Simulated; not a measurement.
## B on Ag(111): change of the work function: the clean slab

Plane-wave DFT, PBE, built-in PAW.

input.yaml

```yaml
crystal:
  lattice:
    - [2.8920667351, 0.0, 0.0]
    - [1.4460333675, 2.504603262, 0.0]
    - [0.0, 0.0, 25.084087803]
  atoms:
    - { symbol: Ag, position: [0.0, 0.0, 0.3587931947] }
    - { symbol: Ag, position: [0.3333333333, 0.3333333333, 0.4529310649] }
    - { symbol: Ag, position: [0.6666666667, 0.6666666667, 0.5470689351] }
    - { symbol: Ag, position: [0.0, 0.0, 0.6412068053] }
kpoints:
  mp_grid: { grid: [12, 12, 1] }
hamiltonian:
  xc: pbe
scf:
  occupations: { method: fermi_dirac, width: 0.1 }
  convergence: { dr2_threshold: 1.0e-08 }
efield:
  axis: 3
  dipole_correction: true
  ramp_position: 0.97
  ramp_width: 0.06
relax:
  f_tol: 0.02
  max_steps: 60
  constraints: [{ sites: [0, 1] }]
output:
  write_potential: true
  write_density: true
  volumetric_format: npy
```

Run with:

```bash
$ dft run input.yaml --threads 4 --pin off --max-ram 16384MiB --backend cpu --events-out ev --progress --plain --runs-dir out
```

**Question.** What does this run give for the work function, upper face; and electron's electrostatic potential energy less the Fermi level against z?

In the vacuum the potential turns flat, and its height over the Fermi level, 4.47 eV, is the work function of the face beside that plateau.

The run keeps the 6 symmetry operations that it works with, so distortions that break them were not tested.

Step by step:

| step | energy less that of the first step (eV) | largest force component (eV/Å) |
| --- | --- | --- |
| 1 | 0.0000 | 0.1394 |
| 2 | -0.0033 | 0.0588 |
| 3 | -0.0046 | 0.0035 |

The atoms that moved most (Å):

| atom | dx | dy | dz | length |
| --- | --- | --- | --- | --- |
| Ag4 | 0.000 | 0.000 | 0.077 | 0.077 |
| Ag3 | 0.000 | 0.000 | 0.027 | 0.027 |

Numbers from this step:

```
work function, upper face : 4.469 eV
dipole along the normal   : -8.00e-4 e·Å
```

Running mean over 2.361 Å of the planar mean; the ramp of the sawtooth is left out. The electron's electrostatic potential energy less the Fermi level by z:

z (Å), electron's electrostatic potential energy less the Fermi level (eV) and a bar from the least value:
```
      3.5       4.45 ##############################
      4.0       4.45 ##############################
      4.5       4.45 ##############################
      5.0       4.44 ##############################
      5.5       4.43 ##############################
      6.0       4.38 ##############################
      6.5       4.19 #############################
      7.0       3.48 ###########################
      7.5       1.20 #####################
      8.0      -2.25 ###########
      8.5      -4.95 ###
      9.0      -5.85 #
      9.5      -6.00 
     10.0      -6.03 
     10.5      -6.04 
     11.0      -6.05 
     11.5      -6.03 
     12.0      -5.92 
     12.5      -5.85 #
     13.0      -5.89 
     13.5      -5.99 
     14.0      -5.97 
     14.5      -5.78 #
     15.0      -5.68 #
     15.5      -5.78 #
     16.0      -5.86 #
     16.5      -5.38 ##
     17.0      -3.28 ########
     17.5       0.15 ##################
     18.0       2.97 ##########################
     18.5       4.08 #############################
     19.0       4.36 ##############################
     19.5       4.44 ##############################
     20.0       4.46 ##############################
     20.5       4.47 ##############################
     21.0       4.47 ##############################
     21.5       4.47 ##############################
     22.0       4.47 ##############################
```

Wall times in the study that this comes from, which may hold more runs than are used here (PBE, cutoff 420 eV), all on 4 threads of Intel Xeon Platinum 8259CL at 2.50GHz (Skylake/Cascade Lake), shared host:

| run | formula | atoms | k-mesh | wall time |
| --- | --- | --- | --- | --- |
| relaxation of atoms | Ag | 4 | 12×12×1 | 19 s |
| relaxation of atoms | Ag36B | 37 | 4×4×1 | 11 min |
| relaxation of atoms and DOS | Ag16B | 17 | 6×6×1 | 2.6 min |
| relaxation of atoms and DOS | Ag8B | 18 | 6×6×1 | 4.8 min |
| relaxation of atoms | Ag4B | 5 | 12×12×1 | 16 s |

[Logs are printed without paths, hosts, clocks, repeated set-up lines and the standing remarks that a program may print on its own settings, such as how far it seeks lower states.]

[Hosts, paths, dates, database ids (printed as entryN), source tags and the programs' standing remarks are cut or masked in the printed files.]

[Maps of the electrostatic potential energy from the program leave out the sawtooth potential of an applied field or a dipole correction, so their vacuum need not be flat; planar profiles and work functions include it.]
